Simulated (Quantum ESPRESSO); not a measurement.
# Carriers in LaSb (invented, zincblende type), part 4 of 6

Wanted: the gap, valleys, effective masses and constant-relaxation-time transport of LaSb (invented, zincblende type).

Quantum ESPRESSO 7.5; DFT PBE, scalar-relativistic, plane waves, GBRV ultrasoft pseudopotentials.

So far, gap on the ground-state mesh (eV): step 2 (a first look on a coarse mesh) 1.28; step 3 (relaxing the structure) 1.33. The relaxed cell has a = 7.279 Å (conventional setting).

### 5. Bands over the whole zone

A mesh of 16×16×16 points at fixed density shows where the extrema lie and feeds the interpolation.

File nscf.in:

```
 &control
  verbosity = 'high'
    calculation='nscf',
    prefix='x',
    outdir='./tmp',
    pseudo_dir='./pseudo',
 /
 &system
  nbnd = 21
    ibrav=0,
    nat=2,
    ntyp=2,
    ecutwfc=40.0,
    ecutrho=240.0,
    occupations='fixed',
 /
 &electrons
  diago_full_acc = .true.
  diago_thr_init = 1.0d-9
    conv_thr=1.0d-12,
    mixing_beta=0.7,
    electron_maxstep=100,
 /
ATOMIC_SPECIES
 La    138.9055  La.upf
 Sb    121.7600  Sb.upf
CELL_PARAMETERS angstrom
     0.000000000    3.639674833    3.639674833
     3.639674833    0.000000000    3.639674833
     3.639674833    3.639674833    0.000000000
ATOMIC_POSITIONS crystal
 La     0.000000000   0.000000000   0.000000000
 Sb     0.250000000   0.250000000   0.250000000
K_POINTS automatic
 16 16 16 0 0 0
```

Run with:

```bash
$ OMP_NUM_THREADS=1 mpirun -n 4 pw.x -nk 4 -in nscf.in > nscf.out
```

What it wrote:

```text
[banner, memory and clock lines left out]
Program PWSCF v.7.5

     Atomic positions and unit cell read from directory:
     ./tmp/x.save/

     Message from routine setup:
     using ibrav=0 with symmetry is DISCOURAGED, use correct ibrav instead

     G-vector sticks info

     bravais-lattice index     =            0
     lattice parameter (alat)  =       9.7269  a.u.
     unit-cell volume          =     650.7503 (a.u.)^3
     number of atoms/cell      =            2
     number of atomic types    =            2
     number of electrons       =        26.00
     number of Kohn-Sham states=           21
     kinetic-energy cutoff     =      40.0000  Ry
     charge density cutoff     =     240.0000  Ry
     Exchange-correlation=  SLA  PW   PBX  PBC
                           (   1   4   3   4   0   0   0)

     celldm(1)=   9.726945  celldm(2)=   0.000000  celldm(3)=   0.000000
     celldm(4)=   0.000000  celldm(5)=   0.000000  celldm(6)=   0.000000

     crystal axes: (cart. coord. in units of alat)
               a(1) = (   0.000000   0.707107   0.707107 )
               a(2) = (   0.707107   0.000000   0.707107 )
               a(3) = (   0.707107   0.707107   0.000000 )

     reciprocal axes: (cart. coord. in units 2 pi/alat)
               b(1) = ( -0.707107  0.707107  0.707107 )
               b(2) = (  0.707107 -0.707107  0.707107 )
               b(3) = (  0.707107  0.707107 -0.707107 )

     PseudoPot. # 1 for La read from file:
     ./pseudo/La.upf
     Pseudo is Ultrasoft + core correction, Zval = 11.0
     Using radial grid of  995 points,  8 beta functions with:
                l(1) =   0
                l(2) =   0
                l(3) =   1
                l(4) =   1
                l(5) =   2
                l(6) =   2
                l(7) =   3
                l(8) =   3
     Q(r) pseudized with  8 coefficients,  rinner =    1.700   1.700   1.700
                                                       1.700   1.700   1.700
                                                       1.700

     PseudoPot. # 2 for Sb read from file:
     ./pseudo/Sb.upf
     Pseudo is Ultrasoft + core correction, Zval = 15.0
     Using radial grid of  891 points,  6 beta functions with:
                l(1) =   0
                l(2) =   0
                l(3) =   1
                l(4) =   1
                l(5) =   2
                l(6) =   2
     Q(r) pseudized with  8 coefficients,  rinner =    1.350   1.350   1.350
                                                       1.350   1.350

     atomic species   valence    mass     pseudopotential
     La               11.00   138.90550     La( 1.00)
     Sb               15.00   121.76000     Sb( 1.00)

     24 Sym. Ops. (no inversion) found

   Cartesian axes

     site n.     atom                  positions (alat units)
         1        La     tau(   1) = (   0.0000000   0.0000000   0.0000000  )
         2        Sb     tau(   2) = (   0.3535534   0.3535534   0.3535534  )

   Crystallographic axes

     site n.     atom                  positions (cryst. coord.)
         1        La     tau(   1) = (  0.0000000  0.0000000  0.0000000  )
         2        Sb     tau(   2) = (  0.2500000  0.2500000  0.2500000  )

     number of k points=   145
                       cart. coord. in units 2pi/alat
        k(    1) = (   0.0000000   0.0000000   0.0000000), wk =   0.0004883
        k(    2) = (   0.0441942   0.0441942  -0.0441942), wk =   0.0039062
        k(    3) = (   0.0883883   0.0883883  -0.0883883), wk =   0.0039062
        k(    4) = (   0.1325825   0.1325825  -0.1325825), wk =   0.0039062
        k(    5) = (   0.1767767   0.1767767  -0.1767767), wk =   0.0039062
        k(    6) = (   0.2209709   0.2209709  -0.2209709), wk =   0.0039062
        [...]

                       cryst. coord.
        k(    1) = (   0.0000000   0.0000000   0.0000000), wk =   0.0004883
        k(    2) = (   0.0000000   0.0000000   0.0625000), wk =   0.0039062
        k(    3) = (   0.0000000   0.0000000   0.1250000), wk =   0.0039062
        k(    4) = (  -0.0000000  -0.0000000   0.1875000), wk =   0.0039062
        k(    5) = (   0.0000000   0.0000000   0.2500000), wk =   0.0039062
        k(    6) = (   0.0000000   0.0000000   0.3125000), wk =   0.0039062
        [...]

     Dense  grid:    40821 G-vectors     FFT dimensions: (  48,  48,  48)

     Smooth grid:    22219 G-vectors     FFT dimensions: (  40,  40,  40)

     Dynamical RAM for                 wfc:       0.89 MB

     Dynamical RAM for     wfc (w. buffer):       0.89 MB

     Dynamical RAM for           str. fact:       1.25 MB

     Dynamical RAM for           local pot:       0.00 MB

     Dynamical RAM for          nlocal pot:       2.12 MB

     Dynamical RAM for                qrad:       5.97 MB

     Dynamical RAM for          rho,v,vnew:       4.40 MB

     Dynamical RAM for           G-vectors:       2.51 MB

     Dynamical RAM for          h,s,v(r/c):       0.08 MB

     Dynamical RAM for          <psi|beta>:       0.02 MB

     Dynamical RAM for                 psi:       1.78 MB

     Dynamical RAM for                hpsi:       1.78 MB

     Dynamical RAM for                spsi:       1.78 MB

     Dynamical RAM for      wfcinit/wfcrot:       1.79 MB

     Dynamical RAM for           addusdens:      87.05 MB

     Check: negative core charge=   -0.000004

     The potential is recalculated from file :
     ./tmp/x.save/charge-density

     negative rho (up, down):  5.119E-02 0.000E+00
     Starting wfcs are   29 randomized atomic wfcs

     Band Structure Calculation
     Davidson diagonalization with overlap

     Computing kpt #:     1  of    37 on this pool

     Computing kpt #:     2  of    37 on this pool

     Computing kpt #:     3  of    37 on this pool

     Computing kpt #:     4  of    37 on this pool

     Computing kpt #:     5  of    37 on this pool

     Computing kpt #:     6  of    37 on this pool

     Computing kpt #:     7  of    37 on this pool

     Computing kpt #:     8  of    37 on this pool

     Computing kpt #:     9  of    37 on this pool

     Computing kpt #:    10  of    37 on this pool

     Computing kpt #:    11  of    37 on this pool

     Computing kpt #:    12  of    37 on this pool

     Computing kpt #:    13  of    37 on this pool

     Computing kpt #:    14  of    37 on this pool

     Computing kpt #:    15  of    37 on this pool

     Computing kpt #:    16  of    37 on this pool

[...]
Computing kpt #:    30  of    37 on this pool

     Computing kpt #:    31  of    37 on this pool

     Computing kpt #:    32  of    37 on this pool

     Computing kpt #:    33  of    37 on this pool

     Computing kpt #:    34  of    37 on this pool

     Computing kpt #:    35  of    37 on this pool

     Computing kpt #:    36  of    37 on this pool

     Computing kpt #:    37  of    37 on this pool

     ethr =  1.00E-09,  avg # of iterations = 45.3

     End of band structure calculation

          k = 0.0000 0.0000 0.0000 (  2733 PWs)   bands (ev):

   -27.0886 -21.4201 -21.4201 -21.4201 -21.4035 -21.4035 -10.6953 -10.6953
   -10.6953  -2.2620   4.6223   4.6223   4.6223   7.2166   7.8584   7.8584
     7.8584   7.9422   7.9422   7.9422   8.0129

          k = 0.0442 0.0442-0.0442 (  2737 PWs)   bands (ev):

   -27.0885 -21.4201 -21.4201 -21.4199 -21.4035 -21.4035 -10.7001 -10.6959
   -10.6959  -2.2453   4.5833   4.6358   4.6358   7.2725   7.8436   7.8436
     7.8565   7.9301   7.9301   7.9423   8.0258

          k = 0.0884 0.0884-0.0884 (  2755 PWs)   bands (ev):

   -27.0882 -21.4200 -21.4200 -21.4193 -21.4035 -21.4035 -10.7139 -10.6977
   -10.6977  -2.1977   4.4893   4.6737   4.6737   7.4020   7.8009   7.8009
     7.8515   7.9182   7.9182   7.9428   8.0488

          k = 0.1326 0.1326-0.1326 (  2767 PWs)   bands (ev):

   -27.0878 -21.4199 -21.4199 -21.4184 -21.4035 -21.4035 -10.7344 -10.7005
   -10.7005  -2.1269   4.3865   4.7289   4.7289   7.5308   7.7525   7.7525
     7.8451   7.9148   7.9148   7.9436   8.0760

     [... levels at further points cut ...]
          k =-0.7071 0.3536 0.0000 (  2780 PWs)   bands (ev):

   -27.0853 -21.4190 -21.4187 -21.4132 -21.4036 -21.4033 -10.8108 -10.7496
   -10.7357  -1.6825   4.5320   4.5956   5.5407   6.8491   7.6977   7.7931
     7.8445   7.8904   7.9407   8.0091   8.0345

     highest occupied, lowest unoccupied level (ev):     5.5407    6.8491

     XML data file, pseudopotentials, collected wavefunctions
```

Wall time 39 s (4 MPI ranks of Arm Neoverse V1, shared host); peak memory 0.14 GiB.

Numbers from this step:

| Item | Value |
| --- | --- |
| gap on the band mesh | 1.308 eV |

### 6. Bands along a path

Eigenvalues along a path through the zone show the dispersion between the points of the mesh.

A path through the symmetry points, for the eye.

bands.in, as its differences from nscf.in of step 5:

```diff
@@ -2,3 +2,3 @@
   verbosity = 'high'
-    calculation='nscf',
+    calculation='bands',
     prefix='x',
@@ -33,3 +33,12 @@
  Sb     0.250000000   0.250000000   0.250000000
-K_POINTS automatic
- 16 16 16 0 0 0
+K_POINTS crystal
+ 50
+   0.000000000  0.000000000  0.000000000 1
+  -0.062500000 -0.062500000  0.000000000 1
+  -0.125000000 -0.125000000  0.000000000 1
+  -0.187500000 -0.187500000  0.000000000 1
+  -0.250000000 -0.250000000  0.000000000 1
+  -0.312500000 -0.312500000  0.000000000 1
+  -0.375000000 -0.375000000  0.000000000 1
+  -0.437500000 -0.437500000  0.000000000 1
+      [... 42 more points cut here ...]
```

Run with:

```bash
$ OMP_NUM_THREADS=1 mpirun -n 4 pw.x -nk 4 -in bands.in > bands.out
```

What it wrote:

```text
[banner, memory and clock lines left out]
Program PWSCF v.7.5

     Atomic positions and unit cell read from directory:
     ./tmp/x.save/

     Message from routine setup:
     using ibrav=0 with symmetry is DISCOURAGED, use correct ibrav instead

     G-vector sticks info

     bravais-lattice index     =            0
     lattice parameter (alat)  =       9.7269  a.u.
     unit-cell volume          =     650.7503 (a.u.)^3
     number of atoms/cell      =            2
     number of atomic types    =            2
     number of electrons       =        26.00
     number of Kohn-Sham states=           21
     kinetic-energy cutoff     =      40.0000  Ry
     charge density cutoff     =     240.0000  Ry
     Exchange-correlation=  SLA  PW   PBX  PBC
                           (   1   4   3   4   0   0   0)

     celldm(1)=   9.726945  celldm(2)=   0.000000  celldm(3)=   0.000000
     celldm(4)=   0.000000  celldm(5)=   0.000000  celldm(6)=   0.000000

     crystal axes: (cart. coord. in units of alat)
               a(1) = (   0.000000   0.707107   0.707107 )
               a(2) = (   0.707107   0.000000   0.707107 )
               a(3) = (   0.707107   0.707107   0.000000 )

     reciprocal axes: (cart. coord. in units 2 pi/alat)
               b(1) = ( -0.707107  0.707107  0.707107 )
               b(2) = (  0.707107 -0.707107  0.707107 )
               b(3) = (  0.707107  0.707107 -0.707107 )

     PseudoPot. # 1 for La read from file:
     ./pseudo/La.upf
     Pseudo is Ultrasoft + core correction, Zval = 11.0
     Using radial grid of  995 points,  8 beta functions with:
                l(1) =   0
                l(2) =   0
                l(3) =   1
                l(4) =   1
                l(5) =   2
                l(6) =   2
                l(7) =   3
                l(8) =   3
     Q(r) pseudized with  8 coefficients,  rinner =    1.700   1.700   1.700
                                                       1.700   1.700   1.700
                                                       1.700

     PseudoPot. # 2 for Sb read from file:
     ./pseudo/Sb.upf
     Pseudo is Ultrasoft + core correction, Zval = 15.0
     Using radial grid of  891 points,  6 beta functions with:
                l(1) =   0
                l(2) =   0
                l(3) =   1
                l(4) =   1
                l(5) =   2
                l(6) =   2
     Q(r) pseudized with  8 coefficients,  rinner =    1.350   1.350   1.350
                                                       1.350   1.350

     atomic species   valence    mass     pseudopotential
     La               11.00   138.90550     La( 1.00)
     Sb               15.00   121.76000     Sb( 1.00)

     24 Sym. Ops. (no inversion) found

   Cartesian axes

     site n.     atom                  positions (alat units)
         1        La     tau(   1) = (   0.0000000   0.0000000   0.0000000  )
         2        Sb     tau(   2) = (   0.3535534   0.3535534   0.3535534  )

   Crystallographic axes

     site n.     atom                  positions (cryst. coord.)
         1        La     tau(   1) = (  0.0000000  0.0000000  0.0000000  )
         2        Sb     tau(   2) = (  0.2500000  0.2500000  0.2500000  )

     number of k points=    50
                       cart. coord. in units 2pi/alat
        k(    1) = (   0.0000000   0.0000000   0.0000000), wk =   0.0400000
        k(    2) = (   0.0000000   0.0000000  -0.0883883), wk =   0.0400000
        k(    3) = (   0.0000000   0.0000000  -0.1767767), wk =   0.0400000
        k(    4) = (  -0.0000000   0.0000000  -0.2651650), wk =   0.0400000
        k(    5) = (   0.0000000   0.0000000  -0.3535534), wk =   0.0400000
        k(    6) = (   0.0000000  -0.0000000  -0.4419417), wk =   0.0400000
        [...]

                       cryst. coord.
        k(    1) = (   0.0000000   0.0000000   0.0000000), wk =   0.0400000
        k(    2) = (  -0.0625000  -0.0625000   0.0000000), wk =   0.0400000
        k(    3) = (  -0.1250000  -0.1250000   0.0000000), wk =   0.0400000
        k(    4) = (  -0.1875000  -0.1875000   0.0000000), wk =   0.0400000
        k(    5) = (  -0.2500000  -0.2500000   0.0000000), wk =   0.0400000
        k(    6) = (  -0.3125000  -0.3125000   0.0000000), wk =   0.0400000
        [...]

     Dense  grid:    40821 G-vectors     FFT dimensions: (  48,  48,  48)

     Smooth grid:    22219 G-vectors     FFT dimensions: (  40,  40,  40)

     Dynamical RAM for                 wfc:       0.89 MB

     Dynamical RAM for     wfc (w. buffer):       0.89 MB

     Dynamical RAM for           str. fact:       1.25 MB

     Dynamical RAM for           local pot:       0.00 MB

     Dynamical RAM for          nlocal pot:       2.12 MB

     Dynamical RAM for                qrad:       5.97 MB

     Dynamical RAM for          rho,v,vnew:       4.40 MB

     Dynamical RAM for           G-vectors:       2.51 MB

     Dynamical RAM for          h,s,v(r/c):       0.08 MB

     Dynamical RAM for          <psi|beta>:       0.02 MB

     Dynamical RAM for                 psi:       1.78 MB

     Dynamical RAM for                hpsi:       1.78 MB

     Dynamical RAM for                spsi:       1.78 MB

     Dynamical RAM for      wfcinit/wfcrot:       1.79 MB

     Dynamical RAM for           addusdens:      87.05 MB

     Check: negative core charge=   -0.000004

     The potential is recalculated from file :
     ./tmp/x.save/charge-density

     negative rho (up, down):  5.119E-02 0.000E+00
     Starting wfcs are   29 randomized atomic wfcs

     Band Structure Calculation
     Davidson diagonalization with overlap

     Computing kpt #:     1  of    13 on this pool

     Computing kpt #:     2  of    13 on this pool

     Computing kpt #:     3  of    13 on this pool

     Computing kpt #:     4  of    13 on this pool

     Computing kpt #:     5  of    13 on this pool

     Computing kpt #:     6  of    13 on this pool

     Computing kpt #:     7  of    13 on this pool

     Computing kpt #:     8  of    13 on this pool

     Computing kpt #:     9  of    13 on this pool

     Computing kpt #:    10  of    13 on this pool

     Computing kpt #:    11  of    13 on this pool

     Computing kpt #:    12  of    13 on this pool

     Computing kpt #:    13  of    13 on this pool

     ethr =  1.00E-09,  avg # of iterations = 44.0

     End of band structure calculation

          k = 0.0000 0.0000 0.0000 (  2733 PWs)   bands (ev):

   -27.0886 -21.4201 -21.4201 -21.4201 -21.4035 -21.4035 -10.6953 -10.6953
   -10.6953  -2.2620   4.6223   4.6223   4.6223   7.2166   7.8584   7.8584
     7.8584   7.9422   7.9422   7.9422   8.0129

          k = 0.0000 0.0000-0.0884 (  2737 PWs)   bands (ev):

   -27.0884 -21.4201 -21.4201 -21.4199 -21.4035 -21.4035 -10.7004 -10.6968
   -10.6968  -2.2397   4.5594   4.6463   4.6463   7.2899   7.8084   7.8611
     7.8611   7.9129   7.9439   7.9439   7.9946

          k = 0.0000 0.0000-0.1768 (  2766 PWs)   bands (ev):

   -27.0881 -21.4199 -21.4199 -21.4192 -21.4035 -21.4034 -10.7149 -10.7011
   -10.7011  -2.1762   4.4067   4.7174   4.7174   7.4432   7.6556   7.8679
     7.8679   7.8777   7.9494   7.9494   7.9748

          k =-0.0000 0.0000-0.2652 (  2778 PWs)   bands (ev):

   -27.0876 -21.4197 -21.4197 -21.4181 -21.4036 -21.4034 -10.7364 -10.7076
   -10.7076  -2.0813   4.2302   4.8324   4.8324   7.3875   7.6324   7.8522
     7.8753   7.8753   7.9588   7.9588   7.9659

     [... levels at further points cut ...]
          k = 0.0000 0.0000-0.7071 (  2778 PWs)   bands (ev):

   -27.0853 -21.4187 -21.4187 -21.4135 -21.4038 -21.4032 -10.8248 -10.7353
   -10.7353  -1.6826   3.8621   5.5202   5.5202   6.9192   7.7104   7.8122
     7.8576   7.8576   7.9605   7.9979   7.9979

     XML data file, pseudopotentials, collected wavefunctions
```

The job ended after 14 s (4 MPI ranks; peak memory 0.14 GiB).

The electronic bands at the labelled points (eV, zero at the Fermi or highest occupied level of the dense run; v1 is the highest filled band, c1 the lowest empty one):

```csv
point,v3,v2,v1,c1,c2,c3,c4
Γ,-0.92,-0.92,-0.92,1.68,2.32,2.32,2.32
halfway,-1.46,-0.56,-0.56,1.63,2.18,2.29,2.34
X,-1.68,-0.02,-0.02,1.38,2.17,2.27,2.32
halfway,-1.58,-0.14,-0.07,1.36,2.18,2.26,2.32
U,-1.34,-0.44,-0.21,1.36,2.22,2.23,2.32
jump to K,-1.34,-0.44,-0.21,1.36,2.22,2.23,2.32
halfway,-1.25,-0.72,-0.68,2.03,2.10,2.23,2.31
Γ,-0.92,-0.92,-0.92,1.68,2.32,2.32,2.32
halfway,-1.23,-0.75,-0.75,2.07,2.18,2.18,2.30
L,-1.21,-0.61,-0.61,2.12,2.21,2.22,2.22
halfway,-1.08,-0.82,-0.37,1.74,2.18,2.25,2.29
W,-1.01,-0.94,0.00,1.31,2.16,2.25,2.30
halfway,-1.49,-0.34,-0.01,1.34,2.16,2.26,2.31
X,-1.68,-0.02,-0.02,1.38,2.17,2.27,2.32
```

The path shows a direct gap of 1.31 eV (valence top at W, conduction bottom at W).

[end of part 4 of 6]

[Launcher and loader lines and one remark on files are left out of these logs.]

[Logs are printed without paths, hosts, clocks, repeated set-up lines and the standing remarks that a program may print on its own settings, such as how far it seeks lower states.]

[Hosts, paths, dates, database ids (printed as entryN), source tags and the programs' standing remarks are cut or masked in the printed files.]
